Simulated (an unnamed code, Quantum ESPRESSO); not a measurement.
# Mode couplings of MgSc in the Bh ordering in a second program

Aim: mode couplings and λ of MgSc in the Bh ordering by double-delta sums in Quantum ESPRESSO. The first relaxation steps of the session are not shown, so no cell shown is the starting entry, unless a step says so.

Program: the unnamed code and Quantum ESPRESSO 7.5. Level of theory: DFT LDA, scalar-relativistic, plane waves, PAW, in the first sound run; inputs show where later runs differ. Results are calculated unless marked as measured.

The structure was built from a prototype and need not be the compound's stable phase.

### 1. The cell after earlier relaxation steps

The structure is hexagonal, space group P-6m2 (No. 187). The conventional cell has a = 3.109 Å, b = 3.109 Å, c = 5.293 Å, α = 90.00°, β = 90.00°, γ = 120.00°. Nearest to Mg lie 6 Mg at 3.11 Å and 6 Sc at 3.20 Å. Nearest to Sc lie 6 Sc at 3.11 Å and 6 Mg at 3.20 Å. Farther neighbours are not listed.

### 2. Relaxing tightly for phonons

Residual forces and stress shift phonon frequencies, so the cell is relaxed again, with tight thresholds and the mesh and smearing of this input. Earlier relaxation steps are not shown.

File input.yaml:

```yaml
crystal:
  lattice:
    - [3.1087815108, -2.7662e-06, 0.0]
    - [-1.5543883598, 2.6922851463, 0.0]
    - [0.0, 0.0, 5.2930853797]
  atoms:
    - { symbol: Mg, position: [0.3333333333, 0.6666666667, 0.25] }
    - { symbol: Sc, position: [0.6666666667, 0.3333333333, 0.75] }
kpoints:
  mp_grid: { grid: [12, 12, 6] }
hamiltonian:
  xc: lda
scf:
  occupations: { method: methfessel_paxton, width: 0.2 }
output:
  forces: true
  stress: true
  eigenvalues: true
relax:
  adjacent_minimum: "off"
  f_tol: 0.001
  max_steps: 60
  cell: { stress_tol: 0.01 }
```

On the command line:

```bash
dft run input.yaml --threads 4 --pin off --max-ram 8192MiB --backend cpu --events-out ev --progress --plain --runs-dir out
```

Numbers of over 12 decimals in the logs are rounded to 6 here.

Output:

```text
[the first part of the log is left out]
  E_xc         = -131.561333
  E_vxc        = -165.530628  (∫ρ·V_xc dr)
  E_paw        = -1181.473505  (= ΣΔE_a)
  E_vpaw       = -146.077158  (= ΣTr[D̂ρ^β])
  E_aug_tail   = 0.000009  (compensation charges beyond the density's cutoff)
  E_ewald      = -1633.653450
  E_core_change = 0.455402  (= ΣΔE_core)
  E_smearing   = -0.003090  (= −TS)
  E_closure    = -0.000000  (closes the sum)
  Σ components = -3990.454555   (vs F -3990.454555, Δ=0.00e0)
--- Forces (eV/Å), atoms counted from 1 ---
  atom   1  Mg     0.00000000    -0.00000000     0.00000000
  atom   2  Sc     0.00000000    -0.00000000     0.00000000
  max |Σ_I F_I| component: 5.09e-17 eV/Å
--- Stress (GPa, compression-positive) ---
       -0.003816      -0.000000       0.000000
       -0.000000      -0.003816       0.000000
        0.000000       0.000000       0.003848
  P = ⅓ Tr σ = -0.0013 GPa (-0.013 kbar)
--- Band table (eV; the first three rows and the last of 76) ---
  k-point 0: bands = ["-66.8177", "-40.9013", "-34.2418", "-34.2418", "-34.2189", "-19.8528", "-19.5498", "-19.5498", "1.6928", "6.1670", "7.0863", "9.6990", "9.6990", "11.2086", "11.2086"]
  k-point 1: bands = ["-66.8177", "-40.9013", "-34.2418", "-34.2418", "-34.2188", "-19.8534", "-19.5498", "-19.5498", "1.8517", "5.4037", "7.5901", "9.7000", "9.7000", "11.1991", "11.1991"]
  k-point 2: bands = ["-66.8177", "-40.9013", "-34.2418", "-34.2418", "-34.2187", "-19.8546", "-19.5498", "-19.5498", "2.2983", "4.3295", "8.0141", "9.7021", "9.7021", "11.1802", "11.1802"]
  k-point 75: bands = ["-66.8143", "-40.8157", "-34.2658", "-34.2656", "-34.2139", "-19.8970", "-19.8962", "-19.7647", "7.4953", "7.6745", "7.9820", "8.2394", "8.9097", "9.6880", "11.7979"]
--- Relaxed structure (2 steps of the walk, 2 accepted, 1 SCFs on fresh bases) ---
  F+E_penalty+E_count = -3990.45455481 eV   max|allowed force component| = 2.313e-18 eV/Å   (the final SCF, on the basis selected at the relaxed cell)
  cell:  # Å, volume = 44.2915 Å³
    - [3.108198, -2.7656814491913435e-6, 0.0]
    - [-1.554097, 2.691780, 0.0]
    - [0.0, 0.0, 5.293862]
  atoms:
    - { symbol: Mg, position: [0.333333, 0.666667, 0.250000] }
    - { symbol: Sc, position: [0.666667, 0.333333, 0.75] }
```

Wall time 3.4 s (4 threads of Arm Neoverse V2, shared host); peak memory 0.39 GiB; 13 s of CPU time.

Little changed from the start: no atom moved by 0.005 Å and no cell edge by 0.1 %.

This step gave:

- pressure: -0.001261 GPa
- volume per atom: 22.15 Å³
- metallic on mesh: yes
- gap on the k-mesh: 0 eV

The largest force is now zero by symmetry and the largest stress component 0.0038 GPa.

### 3. Second program, ground state

ph.x needs a tightly converged ground state on the same k mesh; the cell is that of the step before.

This step: DFT LDA, scalar-relativistic, plane waves, GBRV ultrasoft pseudopotentials (Quantum ESPRESSO 7.5).

File pw.in:

```
&control
   calculation = 'scf'
   prefix = 'x'
   outdir = './tmp'
   pseudo_dir = './pseudo'
   tprnfor = .true.
   tstress = .true.
/
&system
   ibrav = 0
   nat = 2
   ntyp = 2
   ecutwfc = 52.0
   ecutrho = 416.0
   occupations = 'smearing'
   smearing = 'mp'
   degauss = 0.01469973
   nbnd = 20
/
&electrons
   conv_thr = 1.0d-11
   mixing_beta = 0.5
/
ATOMIC_SPECIES
 Mg     24.3050  Mg.upf
 Sc     44.9559  Sc.upf
CELL_PARAMETERS angstrom
     3.108198397   -0.000002766    0.000000000
    -1.554096803    2.691780155    0.000000000
     0.000000000    0.000000000    5.293862336
ATOMIC_POSITIONS crystal
 Mg     0.333333333   0.666666667   0.250000000
 Sc     0.666666667   0.333333333   0.750000000
K_POINTS automatic
 8 8 4 0 0 0
```

On the command line:

```bash
OMP_NUM_THREADS=1 mpirun -n 4 pw.x -nk 4 -in pw.in > pw.x.log
```

Output:

```text
Program PWSCF v.7.5

     This program is part of the open-source Quantum ESPRESSO suite
     for quantum simulation of materials; please cite
         "P. Giannozzi et al., J. Phys.:Condens. Matter 21 395502 (2009);
         "P. Giannozzi et al., J. Phys.:Condens. Matter 29 465901 (2017);
         "P. Giannozzi et al., J. Chem. Phys. 152 154105 (2020);
     in publications or presentations arising from this work. More details at

     Message from routine setup:
     using ibrav=0 with symmetry is DISCOURAGED, use correct ibrav instead

     G-vector sticks info
     --------------------
     sticks:   dense  smooth     PW     G-vecs:    dense   smooth      PW
     Sum         979     499    151                42731    15183    2575

     Using Slab Decomposition

     bravais-lattice index     =            0
     lattice parameter (alat)  =       5.8736  a.u.
     unit-cell volume          =     298.8941 (a.u.)^3
     number of atoms/cell      =            2
     number of atomic types    =            2
     number of electrons       =        21.00
     number of Kohn-Sham states=           20
     kinetic-energy cutoff     =      52.0000  Ry
     charge density cutoff     =     416.0000  Ry
     scf convergence threshold =      1.0E-11
     mixing beta               =       0.5000
     number of iterations used =            8  plain     mixing
     Exchange-correlation= SLA  PZ   NOGX NOGC
                           (   1   1   0   0   0   0   0)

     celldm(1)=   5.873644  celldm(2)=   0.000000  celldm(3)=   0.000000
     celldm(4)=   0.000000  celldm(5)=   0.000000  celldm(6)=   0.000000

     crystal axes: (cart. coord. in units of alat)
               a(1) = (   1.000000  -0.000001   0.000000 )
               a(2) = (  -0.499999   0.866026   0.000000 )
               a(3) = (   0.000000   0.000000   1.703193 )

     reciprocal axes: (cart. coord. in units 2 pi/alat)
               b(1) = (  1.000001  0.577349 -0.000000 )
               b(2) = (  0.000001  1.154701 -0.000000 )
               b(3) = ( -0.000000 -0.000000  0.587132 )

     PseudoPot. # 1 for Mg read from file:
     ./pseudo/Mg.upf
     Pseudo is Ultrasoft, Zval = 10.0
     Using radial grid of  821 points,  7 beta functions with:
                l(1) =   0
                l(2) =   0
                l(3) =   0
                l(4) =   1
                l(5) =   1
                l(6) =   2
                l(7) =   2
     Q(r) pseudized with  8 coefficients,  rinner =    1.200   1.200   1.200
                                                       1.200   1.200

     PseudoPot. # 2 for Sc read from file:
     ./pseudo/Sc.upf
     Pseudo is Ultrasoft + core correction, Zval = 11.0
     Using radial grid of  849 points,  6 beta functions with:
                l(1) =   0
                l(2) =   0
                l(3) =   1
                l(4) =   1
                l(5) =   2
                l(6) =   2
     Q(r) pseudized with  6 coefficients,  rinner =    1.200   1.200   1.200
                                                       1.200   1.200

     atomic species   valence    mass     pseudopotential
     Mg               10.00    24.30500     Mg( 1.00)
     Sc               11.00    44.95590     Sc( 1.00)

      6 Sym. Ops. (no inversion) found ( 3 have fractional translation)

   Cartesian axes

     site n.     atom                  positions (alat units)
         1        Mg     tau(   1) = (   0.0000005   0.5773503   0.4257983  )
         2        Sc     tau(   2) = (   0.5000003   0.2886747   1.2773949  )

     number of k points=    36  Methfessel-Paxton smearing, width (Ry)=  0.0147
                       cart. coord. in units 2pi/alat
        k(    1) = (   0.0000000   0.0000000   0.0000000), wk =   0.0078125
        k(    2) = (   0.0000000   0.0000000   0.1467831), wk =   0.0156250
        k(    3) = (   0.0000000   0.0000000  -0.2935662), wk =   0.0078125
        k(    4) = (   0.0000001   0.1443376   0.0000000), wk =   0.0468750
        k(    5) = (   0.0000001   0.1443376   0.1467831), wk =   0.0937500
        k(    6) = (   0.0000001   0.1443376  -0.2935662), wk =   0.0468750
        k(    7) = (   0.0000003   0.2886751   0.0000000), wk =   0.0468750
        k(    8) = (   0.0000003   0.2886751   0.1467831), wk =   0.0937500
        k(    9) = (   0.0000003   0.2886751  -0.2935662), wk =   0.0468750
        k(   10) = (   0.0000004   0.4330127   0.0000000), wk =   0.0468750
        k(   11) = (   0.0000004   0.4330127   0.1467831), wk =   0.0937500
        k(   12) = (   0.0000004   0.4330127  -0.2935662), wk =   0.0468750
        k(   13) = (  -0.0000005  -0.5773503   0.0000000), wk =   0.0234375
        k(   14) = (  -0.0000005  -0.5773503   0.1467831), wk =   0.0468750
        k(   15) = (  -0.0000005  -0.5773503  -0.2935662), wk =   0.0234375
        k(   16) = (   0.1250002   0.2165062   0.0000000), wk =   0.0468750
[...]
k(   29) = (   0.1249997  -0.3608440   0.1467831), wk =   0.0937500
        k(   30) = (   0.1249997  -0.3608440  -0.2935662), wk =   0.0468750
        k(   31) = (   0.2500004   0.4330125   0.0000000), wk =   0.0468750
        k(   32) = (   0.2500004   0.4330125   0.1467831), wk =   0.0937500
        k(   33) = (   0.2500004   0.4330125  -0.2935662), wk =   0.0468750
        k(   34) = (   0.2500005   0.5773500   0.0000000), wk =   0.0468750
        k(   35) = (   0.2500005   0.5773500   0.1467831), wk =   0.0937500
        k(   36) = (   0.2500005   0.5773500  -0.2935662), wk =   0.0468750

     Dense  grid:    42731 G-vectors     FFT dimensions: (  40,  40,  72)

     Smooth grid:    15183 G-vectors     FFT dimensions: (  27,  27,  48)

     Initial potential from superposition of free atoms

     starting charge      20.6977, renormalised to      21.0000
     Starting wfcs are   18 randomized atomic wfcs +    2 random wfcs

     Self-consistent Calculation

     iteration #  1     ecut=    52.00 Ry     beta= 0.50
     Davidson diagonalization with overlap
     ethr =  1.00E-02,  avg # of iterations =  5.1

     Threshold (ethr) on eigenvalues was too large:
     Diagonalizing with lowered threshold

     Davidson diagonalization with overlap
     ethr =  4.19E-04,  avg # of iterations =  1.4

     total energy              =    -219.34577832 Ry
     estimated scf accuracy    <       0.08952746 Ry

     iteration #  2     ecut=    52.00 Ry     beta= 0.50
     Davidson diagonalization with overlap
     ethr =  4.26E-04,  avg # of iterations =  2.2

     total energy              =    -219.35826171 Ry
[...]
estimated scf accuracy    <       0.00000030 Ry

     iteration #  7     ecut=    52.00 Ry     beta= 0.50
     Davidson diagonalization with overlap
     ethr =  1.44E-09,  avg # of iterations =  2.0

     total energy              =    -219.35856416 Ry
     estimated scf accuracy    <       0.00000003 Ry

     iteration #  8     ecut=    52.00 Ry     beta= 0.50
     Davidson diagonalization with overlap
     ethr =  1.40E-10,  avg # of iterations =  1.1

     total energy              =    -219.35856417 Ry
     estimated scf accuracy    <          1.3E-10 Ry

     iteration #  9     ecut=    52.00 Ry     beta= 0.50
     Davidson diagonalization with overlap
     ethr =  6.29E-13,  avg # of iterations =  2.7

     total energy              =    -219.35856417 Ry
     estimated scf accuracy    <          1.8E-11 Ry

     iteration # 10     ecut=    52.00 Ry     beta= 0.50
     Davidson diagonalization with overlap
     ethr =  1.00E-13,  avg # of iterations =  2.0

     End of self-consistent calculation

          k = 0.0000 0.0000 0.0000 (  1907 PWs)   bands (ev):

   -66.9513 -41.0191 -34.3848 -34.3848 -34.3681 -19.9795 -19.6612 -19.6612
     1.5462   6.0314   6.9431   9.5795   9.5795  11.0806  11.0806  11.5935
    20.4467  20.4467  20.4876  21.9502

          k = 0.0000 0.0000 0.1468 (  1895 PWs)   bands (ev):

   -66.9513 -41.0191 -34.3848 -34.3848 -34.3680 -19.9807 -19.6612 -19.6612
     1.8976   4.7165   7.7051   9.5816   9.5816  11.0616  11.0616  12.4148
    19.1337  20.7262  20.7262  20.9549

          k = 0.0000 0.0000-0.2936 (  1882 PWs)   bands (ev):

   -66.9513 -41.0191 -34.3847 -34.3847 -34.3678 -19.9819 -19.6612 -19.6612
     2.5848   3.5265   8.0070   9.5837   9.5837  11.0428  11.0428  13.5505
    17.4534  20.9454  20.9454  21.1481

          k = 0.0000 0.1443 0.0000 (  1897 PWs)   bands (ev):

   -66.9508 -41.0080 -34.3897 -34.3860 -34.3674 -19.9680 -19.7365 -19.6782
     1.8922   6.3956   6.9938   9.2456   9.8695  10.9839  11.1125  11.6800
    17.4234  19.1579  20.0036  21.7408

          k = 0.0000 0.1443 0.1468 (  1896 PWs)   bands (ev):

   -66.9508 -41.0080 -34.3897 -34.3860 -34.3673 -19.9691 -19.7364 -19.6782
     2.2307   5.0397   7.8614   9.2543   9.8720  10.6755  10.9609  12.8999
    17.5893  19.2016  19.4302  20.8170

          k = 0.0000 0.1443-0.2936 (  1882 PWs)   bands (ev):

   -66.9508 -41.0080 -34.3897 -34.3860 -34.3672 -19.9701 -19.7364 -19.6782
     2.8656   3.9136   8.2179   9.2637   9.8747  10.4674  10.9381  14.3092
    17.4674  17.8755  19.7582  20.5618

          k = 0.0000 0.2887 0.0000 (  1888 PWs)   bands (ev):

   -66.9498 -40.9812 -34.4017 -34.3890 -34.3659 -19.9402 -19.9149 -19.7190
     2.8883   7.1117   7.2185   8.6715  10.6552  10.7597  11.2794  11.8418
    14.1975  17.7761  18.9307  19.0296

          k = 0.0000 0.2887 0.1468 (  1885 PWs)   bands (ev):

   -66.9498 -40.9812 -34.4018 -34.3890 -34.3658 -19.9409 -19.9148 -19.7190
     3.1856   5.8641   8.0775   8.7393  10.2211  10.6576  10.7289  13.3553
    14.7398  18.1542  18.1894  18.6713

          k = 0.0000 0.2887-0.2936 (  1888 PWs)   bands (ev):

[...]
16.0554  17.4386  17.8108  18.7162

          k = 0.0000 0.4330 0.0000 (  1898 PWs)   bands (ev):

[...]
12.7172  16.7941  16.8259  17.9524

          k = 0.0000 0.4330 0.1468 (  1889 PWs)   bands (ev):

[...]
14.4422  16.2988  17.2584  17.7232

          k = 0.0000 0.4330-0.2936 (  1888 PWs)   bands (ev):

[...]
15.1727  16.7221  17.6352  19.3819

          k =-0.0000-0.5774 0.0000 (  1898 PWs)   bands (ev):

[...]
12.7261  15.9708  16.3837  16.8366

          k =-0.0000-0.5774 0.1468 (  1896 PWs)   bands (ev):

[...]
13.7050  16.5815  16.8820  17.1407

          k =-0.0000-0.5774-0.2936 (  1900 PWs)   bands (ev):

[...]
14.1651  16.6977  17.7093  17.9154

          k = 0.1250 0.2165 0.0000 (  1899 PWs)   bands (ev):

[...]
15.4950  16.4458  19.9580  21.5417

          k = 0.1250 0.2165 0.1468 (  1895 PWs)   bands (ev):

[...]
k = 0.1250 0.2165-0.2936 (  1888 PWs)   bands (ev):

[...]
k = 0.1250 0.3608 0.0000 (  1890 PWs)   bands (ev):

[...]
k = 0.1250 0.3608 0.1468 (  1894 PWs)   bands (ev):

[...]
k = 0.1250 0.3608-0.2936 (  1892 PWs)   bands (ev):

[...]
k = 0.1250 0.5052 0.0000 (  1893 PWs)   bands (ev):

[...]
k = 0.1250 0.5052 0.1468 (  1889 PWs)   bands (ev):

[...]
k = 0.1250 0.5052-0.2936 (  1898 PWs)   bands (ev):

[...]
k = 0.1250-0.5052 0.0000 (  1893 PWs)   bands (ev):

[...]
k = 0.1250-0.5052 0.1468 (  1889 PWs)   bands (ev):

[...]
k = 0.1250-0.5052-0.2936 (  1898 PWs)   bands (ev):

[...]
k = 0.1250-0.3608 0.0000 (  1890 PWs)   bands (ev):

[...]
k = 0.1250-0.3608 0.1468 (  1894 PWs)   bands (ev):

[...]
14.6266  15.4281  17.1319  18.8225

          k = 0.1250-0.3608-0.2936 (  1892 PWs)   bands (ev):

[...]
15.5742  16.3733  17.5556  17.6843

          k = 0.2500 0.4330 0.0000 (  1887 PWs)   bands (ev):

[...]
12.7942  14.0776  17.1298  17.8221

          k = 0.2500 0.4330 0.1468 (  1898 PWs)   bands (ev):

[...]
13.5169  15.3172  16.2493  16.7794

          k = 0.2500 0.4330-0.2936 (  1876 PWs)   bands (ev):

   -66.9482 -40.9429 -34.4124 -34.3996 -34.3636 -20.0656 -19.9014 -19.8743
     5.6927   7.1450   7.9362   8.8458   9.0795   9.4626  12.2632  12.3969
    13.9445  15.1554  15.5267  18.3692

          k = 0.2500 0.5774 0.0000 (  1908 PWs)   bands (ev):

   -66.9479 -40.9350 -34.4126 -34.4036 -34.3632 -20.0693 -19.9344 -19.8924
     6.8021   7.2250   7.8880   7.9067   8.9098  10.5982  11.9309  12.4076
    13.5480  15.5085  16.2036  16.9772

          k = 0.2500 0.5774 0.1468 (  1889 PWs)   bands (ev):

   -66.9479 -40.9350 -34.4127 -34.4036 -34.3632 -20.0692 -19.9343 -19.8927
     6.9854   7.1069   7.9657   8.1379   8.6433  10.8915  11.1020  12.5055
    13.8797  14.2155  15.8492  17.8799

          k = 0.2500 0.5774-0.2936 (  1886 PWs)   bands (ev):

   -66.9479 -40.9350 -34.4127 -34.4036 -34.3632 -20.0691 -19.9343 -19.8930
     6.8571   7.6049   7.7450   8.2026   9.0556   9.5188  11.6528  13.0302
    13.5237  13.8983  14.8446  19.2334

     the Fermi energy is     7.8723 ev

!    total energy              =    -219.35856417 Ry
     estimated scf accuracy    <          4.0E-13 Ry
     smearing contrib. (-TS)   =      -0.00039578 Ry
     internal energy E=F+TS    =    -219.35816838 Ry

     The total energy is F=E-TS. E is the sum of the following terms:
     one-electron contribution =    -139.42358985 Ry
     hartree contribution      =      69.73387188 Ry
     xc contribution           =     -29.59713652 Ry
     ewald contribution        =    -120.07131389 Ry

     convergence has been achieved in  10 iterations

     Forces acting on atoms (cartesian axes, Ry/au):

     atom    1 type  1   force =    -0.00000000   -0.00000000    0.00000000
     atom    2 type  2   force =     0.00000000    0.00000000    0.00000000

     Total force =     0.000000     Total SCF correction =     0.000000

     Computing stress (Cartesian axis) and pressure

          total   stress  (Ry/bohr**3)                   (kbar)     P=       -0.96
   0.00000727  -0.00000000   0.00000000            1.07       -0.00        0.00
  -0.00000000   0.00000727   0.00000000           -0.00        1.07        0.00
  -0.00000000  -0.00000000  -0.00003408           -0.00       -0.00       -5.01

     Writing all to output data dir ./tmp/x.save/ :
     XML data file, charge density, pseudopotentials, collected wavefunctions

   JOB DONE.
```

Numbers from this step:

* pressure: -0.09567 GPa

With these potentials, mesh and smearing the cell is at -0.096 GPa.

[end of part 1 of 3]

[Logs are printed without paths, hosts, clocks, repeated set-up lines and the standing remarks that a program may print on its own settings, such as how far it seeks lower states.]

[Hosts, paths, dates, database ids (printed as entryN), source tags and the programs' standing remarks are cut or masked in the printed files.]
